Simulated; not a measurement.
## TeWS (2H monolayer (Janus)): band gap by G0W0 on PBEsol

How far does one-shot GW move the PBEsol gap of TeWS (2H monolayer (Janus))?

Program: an electronic-structure code. Level of theory: PBEsol, then G0W0 on it, plane waves, PAW. Results are calculated unless marked as measured.

## (1) Set-up

The cell holds 3 atoms: 1 W, 1 S and 1 Te. Its edges and angles: a = 3.317 Å, b = 3.317 Å, c = 30.000 Å, α = 90.0°, β = 90.0°, γ = 120.0°. Vacuum lies along c.

The structure was relaxed with PBEsol. The runs that relaxed it are not among those shown. Spin-orbit coupling is left out unless a step names it. The Coulomb interaction is cut off across the vacuum.

## (2) The PBEsol band structure

The cheap functional maps the bands first; the places of the edges decide which points the dearer methods must see.

This step: DFT, PBEsol, plane waves, PAW; PAW set soft_1.

Contents of input.yaml:

```yaml
crystal:
  lattice:
    - [3.3167093228, 0.0, 0.0]
    - [-1.6583546614, 2.8723545305, 0.0]
    - [0.0, 0.0, 30.0]
  atoms:
    - { symbol: W, position: [0.3333333333, 0.6666666667, 0.5071411286] }
    - { symbol: S, position: [0.6666666667, 0.3333333333, 0.5563709437] }
    - { symbol: Te, position: [0.6666666667, 0.3333333333, 0.4436290563] }
  periodic: [true, true, false]
kpoints:
  mp_grid: { grid: [6, 6, 1] }
  band_path:
    path:
      - [0, 0, 0]
      - [0.5, 0, 0]
      - [0.3333333333333, 0.3333333333333, 0]
      - [0, 0, 0]
    npoints: 10
hamiltonian:
  xc: pbesol
  pseudopotentials: { kind: paw, paw: { folder: soft_1 }, xc_functional: pbe }
scf:
  occupations: { method: fermi_dirac, width: 0.02 }
  n_extra_bands: 5
output:
  eigenvalues: true
  write_density: true
  write_potential: true
  elf: true
  volumetric_format: npy
```

The run is started by

```console
> dft run input.yaml --threads 4 --pin off --max-ram 17510MiB --backend cpu --events-out ev --progress --plain --runs-dir out
```

Numbers of over 12 decimals in the logs are rounded to 6 here.

What it wrote:

```text
scf.n_extra_bands = 5 over 18 filled bands (N_el = 36.0): the run solves 23 bands
Engine: dft, aarch64-unknown-linux-gnu
Pseudopotentials: kind: paw
Pseudopotential: W, paw, valence charge 14, recommended cutoff 420 eV (normal), soft_1/W.paw
Pseudopotential: S, paw, valence charge 6, recommended cutoff 420 eV (normal), soft_1/S.paw
Pseudopotential: Te, paw, valence charge 16, recommended cutoff 420 eV (normal), soft_1/Te.paw
Functional definition: PBEsol
  exchange = pbesol_x
  correlation = pbesol_c
Crystal: 3 atoms, lattice volume = 285.803 Å³
Basis set: ecut = 420 eV, 5657 PW (Γ)
Bands: 23, of which v1, the nominal top of the filled ones, is band 18 counted from 1 (17 counted from 0)
Symmetry: 6 space group operations
Space group: P3m1 (ITA 156), of the structure as read, at distance tolerance 6.6e-5 Å
k-points: 7 of 36 (time reversal used)
Non-local potential: W, projectors of the file, l = 0: 3, l = 1: 2, l = 2: 2, l = 3: 1
Non-local potential: S, projectors of the file, l = 0: 2, l = 1: 2, l = 2: 1
Non-local potential: Te, projectors of the file, l = 0: 2, l = 1: 2, l = 2: 2, l = 3: 1
PAW form: soft (Blöchl's): semilocal exchange-correlation on the pseudo side does not see the compensation charge
PAW frozen core: W, regenerated for the run's functional, and the local potential with it (the file was generated under x = pbe(κ = 0.804, μ = 0.219515), c = pbe(β = 0.066725))
PAW frozen core: S, regenerated for the run's functional, and the local potential with it (the file was generated under x = pbe(κ = 0.804, μ = 0.219515), c = pbe(β = 0.066725))
PAW frozen core: Te, regenerated for the run's functional, and the local potential with it (the file was generated under x = pbe(κ = 0.804, μ = 0.219515), c = pbe(β = 0.066725))
PAW one-centre angular grid: W, 590 points (default); XC on 64 Gauss nodes
PAW one-centre angular grid: S, 110 points (default); XC on 64 Gauss nodes
PAW one-centre angular grid: Te, 590 points (default); XC on 64 Gauss nodes
Initial density: superposition of atomic densities (neutral atoms: chi_scale 0, normalization atom)
Initial wavefunctions: pseudopotential atomic-orbital guess
Functional: x = pbesol(κ = 0.804, μ = 0.123457), c = pbesol(β = 0.046)
SCF iter   1: F=—  HF=-18045.850232 eV  |F-HF|=—  |Δ(HF+E_count)|=         —  Δρ=1.70e-2  dr2=3.59e0  ethr=3.10e-3  ⟨swp⟩=18.4  Hψ=1554  notcnv=0
preconditioner: auto → Resta (q_TF=auto, 1.932 Å⁻¹)  ε∞=2.1  [insulator: Δε(μ)=1.354 eV  Ē_g=8.748 eV  σ=0.020 eV  W_gap=1.00  n_scr=18 (ndim 8)  ℏωp=9.3 eV  f_vac=0.748  D(μ)=0.00/eV (n_scr^D=0)  ε∞_Penn≈2.1  vacuum switching on, ρ_ref=5.6e-3 e/Å³]
SCF iter   2: F=—  HF=-18046.162971 eV  |F-HF|=—  |Δ(HF+E_count)|=   3.13e-1  Δρ=1.69e-2  dr2=1.03e1  ethr=3.10e-3  ⟨swp⟩=6.1  Hψ=516  notcnv=0  defer=7  recentre
SCF iter   3: F=—  HF=-18045.457177 eV  |F-HF|=—  |Δ(HF+E_count)|=   7.06e-1  Δρ=1.05e-2  dr2=1.02e0  ethr=3.10e-3  ⟨swp⟩=5.3  Hψ=432  notcnv=0  defer=5
SCF iter   4: F=—  HF=-18045.299959 eV  |F-HF|=—  |Δ(HF+E_count)|=   1.57e-1  Δρ=2.91e-3  dr2=2.37e-2  ethr=2.84e-3  ⟨swp⟩=3.7  Hψ=291  notcnv=0  defer=6
SCF iter   5: F=—  HF=-18045.304654 eV  |F-HF|=—  |Δ(HF+E_count)|=   4.70e-3  Δρ=1.32e-3  dr2=8.78e-3  ethr=6.59e-5  ⟨swp⟩=4.3  Hψ=439  notcnv=0  defer=7
SCF iter   6: F=—  HF=-18045.302722 eV  |F-HF|=—  |Δ(HF+E_count)|=   1.93e-3  Δρ=4.06e-4  dr2=3.88e-4  ethr=2.44e-5  ⟨swp⟩=3.7  Hψ=367  notcnv=0  defer=7
SCF iter   7: F=—  HF=-18045.302885 eV  |F-HF|=—  |Δ(HF+E_count)|=   1.63e-4  Δρ=1.39e-4  dr2=6.21e-5  ethr=1.08e-6  ⟨swp⟩=2.9  Hψ=299  notcnv=0  defer=7
SCF iter   8: F=—  HF=-18045.302884 eV  |F-HF|=—  |Δ(HF+E_count)|=   1.57e-6  Δρ=6.50e-5  dr2=1.50e-5  ethr=1.72e-7  ⟨swp⟩=3.1  Hψ=359  notcnv=0  defer=7
SCF iter   9: F=—  HF=-18045.302887 eV  |F-HF|=—  |Δ(HF+E_count)|=   3.16e-6  Δρ=1.46e-5  dr2=1.46e-6  ethr=4.17e-8  ⟨swp⟩=4.3  Hψ=363  notcnv=0  defer=7
SCF iter  10: F=—  HF=-18045.302888 eV  |F-HF|=—  |Δ(HF+E_count)|=   8.29e-7  Δρ=4.64e-6  dr2=1.08e-7  ethr=4.06e-9  ⟨swp⟩=3.4  Hψ=308  notcnv=0  defer=7
SCF iter  11: F=-18045.302888 eV  HF=-18045.302888 eV  |F-HF|=8.26e-9  |Δ(HF+E_count)|=   1.32e-7  Δρ=2.37e-6  dr2=2.15e-8  ethr=2.78e-10  ⟨swp⟩=16.0  Hψ=672  notcnv=0
SCF 1 converged in 11 iterations: F = -18045.302888 eV  dr2 = 2.15e-8
  greatest PAW one-centre occupation: 0.999 electrons in one spin orbital (limit 2), on the W atom at site 0 (counted from 0), in its partial waves of l = 0
NSCF: frozen V_eff on 31 k-points
WARN: The output density's exchange-correlation potential varies sharply where the density is thin. Do not read a vacuum level from v_tot or v_xc, or from such a field of the output density. On a cell that repeats whose density bears no net charge and no dipole along the vacuum's axis use v_es (v_loc + v_h of the components); under efield.dipole_correction with no amplitude use v_es + v_field, which holds any externa [...]
SCF converged after 11 iterations
Free energy (F): -18045.302888 eV
Harris-Foulkes:  -18045.302888 eV  (|F-HF|=8.26e-9)
Internal energy: -18045.302888 eV  (E = F + TS)
E sigma→0 (E₀):  -18045.302888 eV
Fermi energy:    -4.421524 eV
--- Per-component energies (eV) ---
  E_band       = -1020.300585
  E_kinetic    = 702.419082
  E_local      = -75207.004006  (includes V_loc(G=0)·N_el)
  E_nonlocal   = 81.377896
  E_hartree    = 37195.640520
  E_xc         = -476.040954
  E_vxc        = -416.459500  (∫ρ·V_xc dr)
  E_paw        = -13638.078528  (= ΣΔE_a)
  E_vpaw       = -571.893034  (= ΣTr[D̂ρ^β])
  E_aug_tail   = 0.000231  (compensation charges beyond the density's cutoff)
  E_ewald      = 33295.724253
  E_core_change = 0.658618  (= ΣΔE_core)
  E_smearing   = -0.000000  (= −TS)
  E_closure    = -0.000000  (closes the sum)
  Σ components = -18045.302888   (vs F -18045.302888, Δ=0.00e0)
--- Band table (eV; the first three rows and the last of 7) ---
  k-point 0: bands = [... 14 lower, -7.8830, -5.9751, -5.9751, -5.0863, -2.2812 (-2.2812°), -2.2812 (-2.2812°), -1.3575, -1.2203, ... 1 higher]
  k-point 1: bands = [... 14 lower, -7.8291, -6.6765, -6.2384, -5.3633, -2.9866, -2.3422, -2.2921, -1.3421, ... 1 higher]
  k-point 2: bands = [... 14 lower, -8.1107, -7.2800, -6.1789, -5.9948, -3.4579, -2.8332, -1.6653, -0.8762, ... 1 higher]
  k-point 6: bands = [... 14 lower, -8.7685, -8.6077, -7.2905, -5.3804, -3.6988, -2.6186, -1.6323, -0.3556, ... 1 higher]
  ° read free of the cell's end (the report's vacuum.weakly_bound_levels)
```

Elapsed: 3.6 s, on 4 threads of Arm Neoverse V2, shared host; peak memory 0.54 GiB.

Numbers from this step:

| Quantity | Value |
| --- | --- |
| filled bands | 18 |
| gap | 1.341 eV |
| valence top at | Γ |
| conduction bottom at | k = (0.200, 0.200, 0.000) |
| least direct gap | 1.682 eV |
| cell height | 30.00 Å |
| thickness between outer atoms | 3.382 Å |
| ionisation potential (top face) | 5.774 eV |
| electron affinity (top face) | 4.433 eV |

The gap is indirect, with the least direct gap 0.34 eV higher.

The electronic bands at the labelled points (eV, zero at the top of the highest nominally filled band):

```csv
point,band 15,band 16,band 17,band 18,band 19,band 20,band 21,band 22
Γ,-2.80,-0.89,-0.89,0.00,2.81,2.81,3.73,3.87
halfway,-2.85,-2.00,-1.12,-0.75,1.60,2.46,3.03,4.00
M,-3.25,-2.21,-0.96,-0.67,2.15,2.30,3.26,4.32
halfway,-3.49,-2.70,-2.15,-0.41,1.85,2.65,3.27,3.70
K,-3.68,-3.52,-2.20,-0.29,1.39,2.47,3.45,4.73
halfway,-3.30,-1.98,-1.71,-0.49,1.37,2.26,2.82,4.06
Γ,-2.80,-0.89,-0.89,0.00,2.81,2.81,3.73,3.87
```

ELF in the ca plane at fractional y = 0.333, with atoms of S and Te within 0.2 Å of it. It is the smooth field of the valence electrons, not physical close to the nuclei.

Values, 5 rows by 16 columns, each cell a mean:
```
0.00 0.00 0.03 0.41 0.71 0.34 0.47 0.27 0.70 0.80 0.59 0.08 0.00 0.00 0.00 0.00
0.00 0.00 0.07 0.60 0.69 0.07 0.33 0.31 0.42 0.63 0.79 0.17 0.00 0.00 0.00 0.00
0.00 0.00 0.03 0.42 0.71 0.32 0.46 0.28 0.69 0.80 0.61 0.09 0.00 0.00 0.00 0.00
0.00 0.00 0.00 0.07 0.32 0.42 0.34 0.25 0.35 0.35 0.10 0.01 0.00 0.00 0.00 0.00
0.00 0.00 0.00 0.06 0.29 0.41 0.33 0.24 0.32 0.32 0.08 0.01 0.00 0.00 0.00 0.00
```
Columns run along c (16.0 Å, from fractional 0.27 to 0.80 of the cell), rows up along a (3.3 Å). Atoms in or near the plane, at fractional coordinates: S at (0.56, 0.67), Te at (0.44, 0.67).

Valence density in the ca plane at fractional y = 0.333, with atoms of S and Te within 0.2 Å of it. It is the smooth field of the valence electrons, not physical close to the nuclei.

Values in e/Å³, 5 rows by 16 columns, each cell a mean:
```
 0  0  0  0  0  3  1  0  1  1  0  0  0  0  0  0
 0  0  0  0  1 11  2  0  1  1  0  0  0  0  0  0
 0  0  0  0  0  3  1  0  1  1  0  0  0  0  0  0
 0  0  0  0  0  0  0  1  0  0  0  0  0  0  0  0
 0  0  0  0  0  0  0  1  0  0  0  0  0  0  0  0
```
Columns run along c (16.0 Å, from fractional 0.27 to 0.80 of the cell), rows up along a (3.3 Å). Atoms in or near the plane, at fractional coordinates: S at (0.56, 0.67), Te at (0.44, 0.67).

## (3) The quasiparticle correction

Now the one-shot GW correction: screening in the RPA, then the self-energy of the levels asked for. This step takes PAW set soft_1 files.

This step: G0W0 on PBEsol, plane waves, PAW; PAW set soft_1.

input.yaml, the sections that differ from step 2:

```yaml
kpoints:
  mp_grid: { grid: [6, 6, 1] }
scf:
  occupations: { method: fixed }
  convergence: { dr2_threshold: 1.0e-10 }
gw:
  n_empty_bands: 554
  ecut_chi: 90.0
  qp_bands: [v2, c2]
  qp_kpoints: band_edges
  screening: { model: contour_deformation }
# crystal, hamiltonian: as in step 2
# output: removed
```

What it wrote:

```text
[...]
Crystal: 3 atoms, lattice volume = 285.803 Å³
Basis set: ecut = 420 eV, 5657 PW (Γ)
Bands: 22, of which v1, the nominal top of the filled ones, is band 18 counted from 1 (17 counted from 0)
Symmetry: 6 space group operations
[...]
k-points: 7 of 36 (time reversal used)
[...]
SCF iter   1: F=—  HF=-18045.848784 eV  |F-HF|=—  |Δ(HF+E_count)|=         —  Δρ=1.70e-2  dr2=3.58e0  ethr=3.10e-3  ⟨swp⟩=7.3  Hψ=932  notcnv=0  defer=13
[...]
SCF iter  14: F=-18045.302888 eV  HF=-18045.302888 eV  |F-HF|=0.00e0  |Δ(HF+E_count)|=  4.37e-11  Δρ=6.69e-8  dr2=3.28e-11  ethr=1.00e-12  ⟨swp⟩=13.4  Hψ=995  notcnv=0
SCF 1 converged in 14 iterations: F = -18045.302888 eV  dr2 = 3.28e-11
[...]
NSCF: frozen V_eff on 7 k-points
G₀W₀ screening: q 1/7
[... further progress lines ...]
SCF converged after 14 iterations
Free energy (F): -18045.302888 eV
[...]
Internal energy: -18045.302888 eV  (E = F + TS)
E sigma→0 (E₀):  -18045.302888 eV
Fermi energy:    -5.085951 eV
[...]
--- Band table (eV; the first three rows and the last of 7) ---
  k-point 0: bands = [... 14 lower, -7.8827, -5.9748, -5.9748, -5.0860, -2.2809 (-2.2809°), -2.2809 (-2.2809°), -1.3574, -1.2200]
  k-point 1: bands = [... 14 lower, -7.8288, -6.6762, -6.2381, -5.3630, -2.9863, -2.3419, -2.2918, -1.3418]
  k-point 2: bands = [... 14 lower, -8.1104, -7.2797, -6.1786, -5.9945, -3.4576, -2.8329, -1.6650, -0.8759]
  k-point 6: bands = [... 14 lower, -8.7683, -8.6074, -7.2902, -5.3801, -3.6985, -2.6183, -1.6320, -0.3553]
  ° read free of the cell's end (the report's vacuum.weakly_bound_levels)
--- G₀W₀: contour deformation, 7 samples at zero and on the imaginary axis and 2 off it, 36 q-points, 554 empty bands' worth ---
  eigenvalues of the whole cell's RPA ε∞ on this k-mesh (on a slab, of 1 + 4πα/V) = 1.1829, 4.4354, 4.4354; static W/v taken at q = 0 is 0.435323
  gw.qp_kpoints: band_edges: 7 of 7 stored k-points solved, in 1 pass; an edge of the gap read off the rows below is read off those points alone
    ik  band        ε_KS         Σx   Σc(E_QP)       V_xc       Z   E_QP_lin       E_QP  E_QP is
     0    17     -5.9748   -19.7650     0.8833   -18.7653  0.7241    -6.0915    -6.0912  root
     0    18     -5.0860   -17.6606     0.7192   -16.7118  0.7231    -5.3168    -5.3155  root
     0    19     -2.2809   -13.7313    -3.9791   -18.2396  0.7153    -1.7417    -1.7517  root
     0    20     -2.2809   -13.7313    -3.9791   -18.2396  0.7153    -1.7417    -1.7517  root
     1    17     -6.2381   -19.3604     1.0191   -18.1933  0.7216    -6.3867    -6.3861  root
     1    18     -5.3630   -18.3307     0.9659   -17.1481  0.7193    -5.5810    -5.5797  root
     1    19     -2.9863   -12.5077    -3.6528   -16.6222  0.7364    -2.5175    -2.5247  root
     1    20     -2.3419   -13.2235    -4.1003   -17.8573  0.7237    -1.7976    -1.8085  root
     2    17     -6.1786   -18.1397     1.3432   -16.5673  0.7086    -6.4100    -6.4079  root
     2    18     -5.9945   -18.4632     1.1057   -17.1068  0.7322    -6.2470    -6.2452  root
     2    19     -3.4576   -13.0952    -3.7333   -17.3162  0.7311    -2.9625    -2.9700  root
     2    20     -2.8329   -14.8812    -3.9729   -19.3866  0.7162    -2.2900    -2.3004  root
     3    17     -6.0506   -17.6575     1.3226   -16.0496  0.7177    -6.3388    -6.3359  root
     3    18     -5.7515   -17.6389     1.1575   -16.1563  0.7406    -6.0795    -6.0767  root
     3    19     -2.9383   -12.4756    -4.0285   -16.9689  0.7241    -2.4650    -2.4736  root
     3    20     -2.7879   -16.3064    -4.3729   -21.2830  0.7049    -2.1694    -2.1842  root
     4    17     -6.7950   -17.7458     1.4938   -15.9044  0.7232    -7.1462    -7.1425  root
     4    18     -5.5724   -18.6981     1.0427   -17.4467  0.7217    -5.7823    -5.7811  root
     4    19     -3.7183   -13.1583    -3.4398   -17.0755  0.7365    -3.2347    -3.2410  root
     4    20     -2.8220   -14.0133    -4.0868   -18.6263  0.7190    -2.2853    -2.2958  root
     5    17     -7.1116   -18.1943     2.0274   -15.7548  0.7121    -7.5298    -7.5237  root
     5    18     -5.6047   -17.9656     0.7630   -17.0122  0.7249    -5.7961    -5.7952  root
     5    19     -3.3517   -13.7459    -3.7036   -17.9343  0.7261    -2.8593    -2.8669  root
     5    20     -2.5838   -15.6607    -4.4690   -20.7089  0.7016    -1.9880    -2.0045  root
     6    17     -7.2902   -18.8660     2.1520   -16.3259  0.7064    -7.6794    -7.6782  root
     6    18     -5.3801   -17.8174     0.3418   -17.3425  0.7273    -5.5136    -5.5132  root
     6    19     -3.6985   -15.2265    -3.7347   -19.5152  0.7206    -3.1355    -3.1446  root
     6    20     -2.6183   -13.0126    -3.9297   -17.4595  0.7270    -2.0911    -2.1011  root
```

It took 5.7 min on 4 threads; peak memory 5.6 GiB.

This step gave:

```yaml
bands_summed: 572
plane_waves_in_the_screening_matrix: 593
q_points_in_the_mesh: 36
g0w0_gap_on_the_mesh: 2.074 eV
k_of_the_valence_top: 0, 0, 0
k_of_the_conduction_bottom: 0.1667, 0.1667, 0
starting_gap_on_the_mesh: 1.368 eV
z_at_the_valence_top: 0.7231
z_at_the_conduction_bottom: 0.7365
least_direct_g0w0_gap_on_the_computed_points: 2.369 eV
```

The gap on the mesh goes from 1.37 eV to 2.07 eV, a correction of +0.71 eV. Between the two edge states, bare exchange in place of the xc potential would open the gap by 4.87 eV, and correlation takes back 4.16 eV. The start differs from the 1.34 eV found before because this mesh misses an edge.

[end of part 1 of 2]

[Paths, hosts, dates, memory and timing lines, banners, echoed tables and standing remarks are left out of the program output.]

[Logs are printed without paths, hosts, clocks, repeated set-up lines and the standing remarks that a program may print on its own settings, such as how far it seeks lower states.]

[Runs of the session that timed out or met a known fault of the program may be left out.]

[Cells called generated may have been cut or substituted from an entry of the Crystallography Open Database or the Materials Project.]

[Hosts, paths, dates, database ids (printed as entryN), source tags and the programs' standing remarks are cut or masked in the printed files.]
